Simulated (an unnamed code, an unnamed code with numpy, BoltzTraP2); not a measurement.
Computed results, one entry a study.

```json
{"subject": "ZnH2 (invented, CdI2 type): polar coupling, polarons and model mobilities", "lattice_ang": [[2.7371, 0.0, -0.0], [-1.3686, 2.3704, 0.0], [-0.0, 0.0, 4.3105]], "atoms": [["Zn", 1.0, 1.0, 0.0], ["H", 0.3333, 0.6667, 0.2283], ["H", 0.6667, 0.3333, 0.7717]], "method": "DFT PBEsol, scalar-relativistic, plane waves, PAW", "program": "unnamed code and the unnamed code with numpy post-processing", "settings_of_one_run": "cutoff 420 eV, 12×12×6 k-mesh, fixed occupations", "cost": "3 runs, 59 s in all on 2 threads of Arm Neoverse V1, shared host (the runs of this entry)", "notes": "The structure was built from a prototype and need not be the compound’s stable phase. The continuum model cannot tell whether a carrier traps itself on a few atoms, as holes do in many halides and oxides. Two models stand side by side: the polaron model dresses the carrier and counts polar modes alone, while the relaxation-time model keeps the bare mass and adds acoustic and impurity scattering, so their mobilities need not agree. Hellwarth’s formula also reads low where kT is well under the phonon energy, by about 3kT/2ħω. These are closed-form models on parabolic, isotropic bands, good for trends. They leave out intervalley, optical deformation and piezoelectric scattering, so where polar coupling is weak the mobilities can be several times too high, for holes up to ten times. Semilocal functionals usually give gaps that are too small, and light masses that are too light along with them. The structure was built on a prototype and is not known to exist; its stability against other structures was not tested.", "results": {"electron_polaron": "α = 0.719, binding 83.2 meV, Hellwarth mobility (polar modes) 484 cm²/Vs at 300 K", "hole_polaron": "α = 0.861, binding 99.9 meV, Hellwarth mobility (polar modes) 227 cm²/Vs at 300 K", "hole_mobility_model_300_k_1e17_cm_minus3": "704 cm²/Vs", "electron_hydrogenic_level": "5.02 meV, effective-mass donor or acceptor, conductivity mass and static constant", "electron_bohr_radius": "49.9 Å", "hole_hydrogenic_level": "8.69 meV, effective-mass donor or acceptor, conductivity mass and static constant", "hole_bohr_radius": "28.9 Å", "froehlich_estimate_of_the_gap_shift": "-180.5 meV, zero-point, weak-coupling estimate", "wannier_exciton_binding": "48.8, 3.18 meV, with eps_inf and with eps_static"}}
```

[Launcher and loader lines and one remark on files are left out of these logs.]

[Logs are printed without paths, hosts, clocks, repeated set-up lines and the standing remarks that a program may print on its own settings, such as how far it seeks lower states.]

[Hosts, paths, dates, database ids (printed as entryN), source tags and the programs' standing remarks are cut or masked in the printed files.]
